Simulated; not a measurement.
## SiC/TaC: a contact from a semiconductor to a metal

Wanted: barrier heights, local density of states and T(E) for SiC/TaC. The semiconductor is SiC zinc blende(111), undoped, with its far face capped by hydrogen, and the metal is TaC rock salt(111), with SiC wurtzite(0001) between them (whole bilayers). After relaxation the nearest pair at the metal is Ta–C at 2.69 Å, along the normal. The common net has a side of 3.097 Å, which strains the semiconductor by +0.0 %, the layer between by +0.2 % and the metal by -2.2 %, against typed lattice constants near PBE's. The first steps treat the bulk crystals alone.

Main program and level: unnamed code; PBE DFT, plane waves, PAW files, in the first sound run; inputs show where later runs differ.

Most raw output is cut from this account.

### 1. Starting point

Symmetry: F-43m, No. 216, cubic system. Conventional cell: a = 4.380 Å, b = 4.380 Å, c = 4.380 Å, α = 90.00°, β = 90.00°, γ = 90.00°. Nearest to Si lie 4 C at 1.90 Å. C has 4 Si at 1.90 Å nearest. Farther neighbours are not listed.

Structure file:

```cif
data_structure
_symmetry_space_group_name_H-M 'F-43m'
_symmetry_Int_Tables_number 216
_cell_length_a 4.3799
_cell_length_b 4.3799
_cell_length_c 4.3799
_cell_angle_alpha 90.000
_cell_angle_beta 90.000
_cell_angle_gamma 90.000
_cell_volume 84.02
loop_
_atom_site_label
_atom_site_type_symbol
_atom_site_symmetry_multiplicity
_atom_site_Wyckoff_symbol
_atom_site_fract_x
_atom_site_fract_y
_atom_site_fract_z
_atom_site_occupancy
Si1 Si 4 a 0.00000 0.00000 0.00000 1
C1 C 4 c 0.25000 0.25000 0.25000 1
```

### 2. Layer spacing of the electrode, electrode SiC zinc blende(111)

The electrode is held to the junction's net and relaxed along the normal; its spacing is used for the ideal lead layers.

input.yaml reads:

```yaml
crystal:
  lattice:
    - [3.097, 0.0, 0.0]
    - [-1.5485, 2.6820806755, 0.0]
    - [0.0, 0.0, 7.5866014998]
  atoms:
    - { symbol: Si, position: [0.0, 0.0, 0.0] }
    - { symbol: C, position: [0.0, 0.0, 0.25] }
    - { symbol: Si, position: [0.3333333333, 0.6666666667, 0.3333333333] }
    - { symbol: C, position: [0.3333333333, 0.6666666667, 0.5833333333] }
    - { symbol: Si, position: [0.6666666667, 0.3333333333, 0.6666666667] }
    - { symbol: C, position: [0.6666666667, 0.3333333333, 0.9166666667] }
kpoints:
  mp_grid: { grid: [12, 12, 4] }
scf:
  occupations: { method: fermi_dirac, width: 0.1 }
  max_iter: 150
hamiltonian:
  xc: pbe
relax:
  f_tol: 0.01
  max_steps: 40
  cell: { fix: [a, b, angles] }
```

Run with:

```
$ dft run input.yaml --threads 4 --pin off --max-ram 16384MiB --backend cpu --events-out ev --progress --plain --runs-dir out
```

Run time: 5.1 s. Hardware: 4 threads of Arm Neoverse V2, shared host; peak memory 0.42 GiB.

Little changed from the start: no atom moved by 0.005 Å and no cell edge by 0.1 %.

Numbers from this step:

```yaml
free_energy: -2661.4807 eV
fermi_energy: 10.07 eV
pressure: -0.01165 GPa
```

### 3. Layer spacing of the electrode, electrode TaC rock salt(111)

System of this step: TaC. Symmetry: R-3m, No. 166, trigonal system. The conventional cell has a = 3.097 Å, b = 3.097 Å, c = 7.881 Å, α = 90.00°, β = 90.00°, γ = 120.00°. Ta has 6 C at 2.22 Å nearest. Nearest to C lie 6 Ta at 2.22 Å. Farther neighbours are not listed.

input.yaml, the sections that differ from step 2:

```yaml
crystal:
  lattice:
    - [3.097, 0.0, 0.0]
    - [-1.5485, 2.6820806755, 0.0]
    - [0.0, 0.0, 7.8810501371]
  atoms:
    - { symbol: Ta, position: [0.0, 0.0, 0.0] }
    - { symbol: C, position: [0.3333333333, 0.6666666667, 0.1666666667] }
    - { symbol: Ta, position: [0.6666666667, 0.3333333333, 0.3333333333] }
    - { symbol: C, position: [0.0, 0.0, 0.5] }
    - { symbol: Ta, position: [0.3333333333, 0.6666666667, 0.6666666667] }
    - { symbol: C, position: [0.6666666667, 0.3333333333, 0.8333333333] }
# kpoints, scf, hamiltonian, relax: as in step 2
```

It took 4.8 s on 4 threads; peak memory 0.43 GiB.

Little changed from the start: no atom moved by 0.005 Å and no cell edge by 0.1 %.

Numbers from this step:

* free energy: -30553.0665 eV
* Fermi energy: 20.31 eV
* pressure: 9.629 GPa

### 4. Relaxing the interfaces

System of this step: SiC/TaC. The cell holds 20 atoms: 9 C, 7 Si, 3 Ta and 1 H. Its edges and angles: a = 3.097 Å, b = 3.097 Å, c = 39.312 Å, α = 90.0°, β = 90.0°, γ = 120.0°. Vacuum lies along c.

The bonds at the contact set its dipole, and with it the barrier heights, so the interface is relaxed first in a short slab. The dipole correction removes the field between the unlike outer faces.

input.yaml reads:

```yaml
crystal:
  lattice:
    - [3.097, 0.0, 0.0]
    - [-1.5485, 2.6820806755, 0.0]
    - [0.0, 0.0, 39.3116892346]
  atoms:
    - { symbol: C, position: [0.0, 0.0, 0.2035018122] }
    - { symbol: Si, position: [0.33333333, 0.66666667, 0.2195839701] }
    - { symbol: C, position: [0.33333333, 0.66666667, 0.2678304436] }
    - { symbol: Si, position: [0.66666667, 0.33333333, 0.2839126015] }
    - { symbol: C, position: [0.66666667, 0.33333333, 0.332159075] }
    - { symbol: Si, position: [0.0, 0.0, 0.3482412329] }
    - { symbol: C, position: [0.0, 0.0, 0.3970816678] }
    - { symbol: Si, position: [0.33333333, 0.66666667, 0.4129197332] }
    - { symbol: C, position: [0.33333333, 0.66666667, 0.4614640473] }
    - { symbol: Si, position: [0.0, 0.0, 0.4773021127] }
    - { symbol: C, position: [0.0, 0.0, 0.5258464269] }
    - { symbol: Si, position: [0.33333333, 0.66666667, 0.5416844923] }
    - { symbol: C, position: [0.33333333, 0.66666667, 0.5902288064] }
    - { symbol: Si, position: [0.0, 0.0, 0.6060668718] }
    - { symbol: Ta, position: [0.33333333, 0.66666667, 0.6628475224] }
    - { symbol: C, position: [0.66666667, 0.33333333, 0.6962601887] }
    - { symbol: Ta, position: [0.0, 0.0, 0.7296728551] }
    - { symbol: C, position: [0.33333333, 0.66666667, 0.7630855214] }
    - { symbol: Ta, position: [0.66666667, 0.33333333, 0.7964981878] }
    - { symbol: H, position: [0.0, 0.0, 0.175520313] }
kpoints:
  mp_grid: { grid: [8, 8, 1] }
scf:
  occupations: { method: fermi_dirac, width: 0.1 }
  max_iter: 150
hamiltonian:
  xc: pbe
efield:
  axis: 3
  dipole_correction: true
relax:
  f_tol: 0.04
  max_steps: 60
output:
  forces: true
```

Wall time 22 s (4 threads); peak memory 0.87 GiB.

Relaxation path:

| step | energy less that of the first step (eV) | largest force component (eV/Å) |
| --- | --- | --- |
| 1 | 0.0000 | 1.4973 |
| 2 | -0.1562 | 0.6010 |
| 3 | -0.1791 | 0.1446 |
| 4 | -0.1815 | 0.0445 |
| 5 | -0.1816 | 0.0057 |

Forces are held to the 6 operations that the run works with; a distortion that breaks them can't arise in this run.

The atoms that moved most (Å):

| atom | dx | dy | dz | length |
| --- | --- | --- | --- | --- |
| Ta19 | 0.000 | 0.000 | -0.235 | 0.235 |
| C16 | 0.000 | 0.000 | -0.147 | 0.147 |
| Ta15 | 0.000 | 0.000 | -0.125 | 0.125 |
| C18 | 0.000 | 0.000 | -0.120 | 0.120 |
| Ta17 | 0.000 | 0.000 | -0.114 | 0.114 |
| C1 | 0.000 | 0.000 | 0.091 | 0.091 |
| H20 | 0.000 | 0.000 | 0.085 | 0.085 |
| C5 | 0.000 | 0.000 | 0.054 | 0.054 |

Numbers from this step:

* free energy: -36525.8922 eV
* Fermi energy: 7.627 eV

The largest force component on a free atom ends at 0.0057 eV/Å. At one or more of this run's solves the program warned of density in the dipole ramp over its bound, where dipole, forces and levels can be off.

### 5. T(E) from the semiconductor into the metal, atomic planes in the barrier 8, gap between the electrodes 12.2 Å

This step: PBE DFT, plane waves, PAW files; ballistic transmission by layer matching between semi-infinite leads.

System of this step: SiC/TaC. The cell holds 36 atoms: 17 C, 11 Si, 7 Ta and 1 H. Cell: a = 3.097 Å, b = 3.097 Å, c = 58.857 Å, α = 90.0°, β = 90.0°, γ = 120.0°. Regions: left electrode, 14 atoms (7 C and 7 Si); barrier, 8 atoms (4 C and 4 Si); right electrode, 13 atoms (7 Ta and 6 C). Vacuum lies along c.

The semiconductor is one lead and the metal the other. The lead's open channels mark its band edges against the Fermi level.

input.yaml reads:

```yaml
crystal:
  lattice:
    - [3.097, 0.0, 0.0]
    - [-1.5485, 2.6820806755, 0.0]
    - [0.0, 0.0, 58.8568378834]
  atoms:
    - { symbol: C, position: [0.66666667, 0.33333333, 0.1376220723] }
    - { symbol: Si, position: [0.0, 0.0, 0.1483618497] }
    - { symbol: C, position: [0.0, 0.0, 0.180585176] }
    - { symbol: Si, position: [0.33333333, 0.66666667, 0.1913249534] }
    - { symbol: C, position: [0.33333333, 0.66666667, 0.2235482798] }
    - { symbol: Si, position: [0.66666667, 0.33333333, 0.2342880571] }
    - { symbol: C, position: [0.66666667, 0.33333333, 0.2665113835] }
    - { symbol: Si, position: [0.0, 0.0, 0.2772511609] }
[... 24 atom lines left out ...]
    - { symbol: Ta, position: [0.66666667, 0.33333333, 0.8364716551] }
    - { symbol: C, position: [0.0, 0.0, 0.8587695] }
    - { symbol: Ta, position: [0.33333333, 0.66666667, 0.8810673449] }
    - { symbol: H, position: [0.66666667, 0.33333333, 0.1189326551] }
kpoints:
  mp_grid: { grid: [12, 12, 1] }
scf:
  occupations: { method: fermi_dirac, width: 0.1 }
  max_iter: 150
hamiltonian:
  xc: pbe
efield:
  axis: 3
  dipole_correction: true
output:
  transmission:
    kmesh: [18, 18]
    e_range: [-2.5, 2.5]
    de: 0.05
    leads: [[5, 7], [28, 30]]
  dos: { projected: true, e_range: [-6, 5], de: 0.05 }
  write_potential: true
  write_density: true
  volumetric_format: npy
  elf: true
```

Wall time 2.3 min (4 threads); peak memory 2.5 GiB.

This step gave:

| Property | Result |
| --- | --- |
| free energy | -80811.7757 eV |
| Fermi energy | 10.58 eV |
| level to which the leads are filled | 0 eV from the Fermi level |
| transmission at the Fermi level (a spin, zone mean) | 0.001236 |
| channels of the lower lead | 0.02778 |
| channels of the upper lead | 1.204 |
| potential step in the lower lead | 113.9 meV |
| potential step in the upper lead | 32.8 meV |

One spin. The transmission, zone mean by energy, zero at the Fermi level:

energy (eV), transmission, zone mean and a bar:
```
   -2.400      0.022 ##
   -2.200      0.012 #
   -2.000      0.009 #
   -1.800      0.001 
   -1.600      0.001 
   -1.400      0.000 
   -1.200      0.000 
   -1.000      0.000 
   -0.800      0.000 
   -0.600      0.000 
   -0.400      0.000 
   -0.200      0.000 
    0.000      0.001 
    0.200      0.001 
    0.400      0.004 
    0.600      0.006 #
    0.800      0.019 ##
    1.000      0.069 #######
    1.050      0.072 ########
    1.200      0.045 #####
    1.400      0.046 #####
    1.600      0.111 ############
    1.800      0.213 #######################
    1.950      0.239 ##########################
    2.000      0.227 #########################
    2.200      0.191 #####################
    2.300      0.275 ##############################
    2.400      0.231 #########################
```

One spin. The open channels, zone mean by energy, zero at the Fermi level:

| energy (eV) | lower lead | upper lead |
| --- | --- | --- |
| -2.400 | 0.824 | 0.407 |
| -2.200 | 0.620 | 0.333 |
| -2.000 | 0.435 | 0.333 |
| -1.800 | 0.287 | 0.361 |
| -1.600 | 0.120 | 0.590 |
| -1.400 | 0 | 0.664 |
| -1.200 | 0 | 0.830 |
| -1.000 | 0 | 0.861 |
| -0.800 | 0 | 0.972 |
| -0.600 | 0 | 1.02 |
| -0.400 | 0 | 1.07 |
| -0.200 | 0 | 1.13 |
| 0.000 | 0.0278 | 1.20 |
| 0.200 | 0.0648 | 1.33 |
| 0.400 | 0.120 | 1.37 |
| 0.600 | 0.176 | 1.46 |
| 0.800 | 0.213 | 1.49 |
| 1.000 | 0.306 | 1.67 |
| 1.200 | 0.343 | 1.78 |
| 1.400 | 0.361 | 1.80 |
| 1.600 | 0.472 | 1.64 |
| 1.800 | 0.528 | 1.88 |
| 2.000 | 0.602 | 2.10 |
| 2.200 | 0.639 | 2.14 |
| 2.400 | 0.843 | 2.27 |

Transmission over k1 and k2. At 0.0000 eV from the Fermi level.

Ten even steps from '0' (0.0000) to '9' (0.0596):
```
090000000900000000
000000000000000000
000000000000000000
000000000000000000
000000000000000000
000000000000000000
000000000000000000
000000000000000000
290000000000000009
000000000000000000
000000000000000000
000000000000000000
000000000000000000
000000000000000000
000000000000000000
000000000000000000
000000000900000009
200000000200000000
```
Columns: k1 (b1) from -0.5 to 0.444; rows upwards: k2 (b2) from -0.5 to 0.444.

Projected DOS an atom over height of the atomic layer and energy from the Fermi level. Layers: H C Si C Si C Si C Si C Si C Si C Si C Si C Si C Si C Si Ta C Ta C Ta C Ta C Ta C Ta C Ta; projections on atoms miss part of the total, and the computed bands can run out at the top of the range; a column is the mean of 3 neighbouring layers, the last of those left over.

Ten even steps from '_' (0.00 states/eV) to '@' (1.52 states/eV), each cell a mean:
```
............::--::::..::
....::..::..::----++----
....::..::....----##++##
....::::::..::::==**==++
..____......::--==++--**
____..__......----++--##
________....::------::++
____________..--::--::--
______________--::::::::
______________..::::..::
______________....::..==
__________________....==
__________________....::
__..__..______........--
..::..::....__::......__
::==::--::::......______
::==::==::--::==........
::==------==::--::::::==
::==--==--==----======++
..--::--::----==@@@@@@**
::::::::::--::--******==
::::::::::::::::--::::::
```
Columns: height of the atomic layer (Å) from 7.94 to 50.5 (not evenly spaced); rows upwards: energy from the Fermi level (eV) from -6 to 5.

ELF in the ca plane at fractional y = 0.333, with atoms of C and Si and Ta and H within 0.2 Å of it. It is the smooth field of the valence electrons, not physical close to the nuclei.

Ten even steps from '0' (0.02) to '9' (0.91), each cell a mean:
```
11235531123553112444334321368863112442366324
00001110000111000010124433685577422212766731
00000000000000000000013434772178521113722741
00011110001111000111123433586686322222666621
11245641124664112455334321257763112442255324
33579963357996335898654223224421222576311357
44689974468997446999754234312212432577533577
33579963357986335788654222224531222565211257
```
Columns run along c (16.0 Å, from fractional 0.46 to 0.73 of the cell), rows up along a (3.1 Å). Atoms in or near the plane, at fractional coordinates: C at (0.64, 0.67), Ta at (0.70, 0.67).

Electrostatic potential energy in the ca plane at fractional y = 0.333, with atoms of C and Si and Ta and H within 0.2 Å of it. With pseudopotentials it is smooth inside the atoms' cores, unlike the true potential.

Ten even steps from '0' (-43 eV) to '9' (14 eV), each cell a mean:
```
99999999999999999999987889999998999975568987
99999999999999999986741379999999999840026731
99999999999999999961410069999999999730005610
99999999999999999987751489999999999851027841
99999999999999999999988889999988899986578988
99999999999999999999998878999877899988899998
99999999999999999999998777899877899989999998
99999999999999999999998888999888899988889998
```
Columns run along c (16.0 Å, from fractional 0.00 to 0.27 of the cell; values clipped at the 3rd and 97th percentile), rows up along a (3.1 Å). Atoms in or near the plane, at fractional coordinates: C at (0.14, 0.67), Si at (0.23, 0.67), C at (0.27, 0.67), H at (0.12, 0.67).

Valence density in the ca plane at fractional y = 0.333, with atoms of C and Si and Ta and H within 0.2 Å of it. It is the smooth field of the valence electrons, not physical close to the nuclei.

Ten even steps from '0' (0.0 e/Å³) to '9' (1.8 e/Å³), each cell a mean:
```
00000000000000000012344210011110001222112344
00000000000000000145797310000000001111135797
00000000000000000399998410000000001100146998
00000000000000000135687310000000001211134787
00000000000000000001244210011110011222112344
00000000000000000000122111123321112221100122
00000000000000000000011111124431112221000011
00000000000000000000122111123321111221100122
```
Columns run along c (16.0 Å, from fractional 0.01 to 0.28 of the cell), rows up along a (3.1 Å). Atoms in or near the plane, at fractional coordinates: C at (0.14, 0.67), Si at (0.23, 0.67), C at (0.27, 0.67), H at (0.12, 0.67).

The semiconductor's channels close between -1.55 and -0.10 eV. In the worse lead the potential repeats within 114 meV, which the program flags as too much for a lead, so a field runs through the lead, as a polar stacking gives, or the lead is short. At one or more of this run's solves the program warned of density in the dipole ramp over its bound, where dipole, forces and levels can be off.

(Continued in part 2 of 3.)

[Logs are printed without paths, hosts, clocks, repeated set-up lines and the standing remarks that a program may print on its own settings, such as how far it seeks lower states.]

[Hosts, paths, dates, database ids (printed as entryN), source tags and the programs' standing remarks are cut or masked in the printed files.]
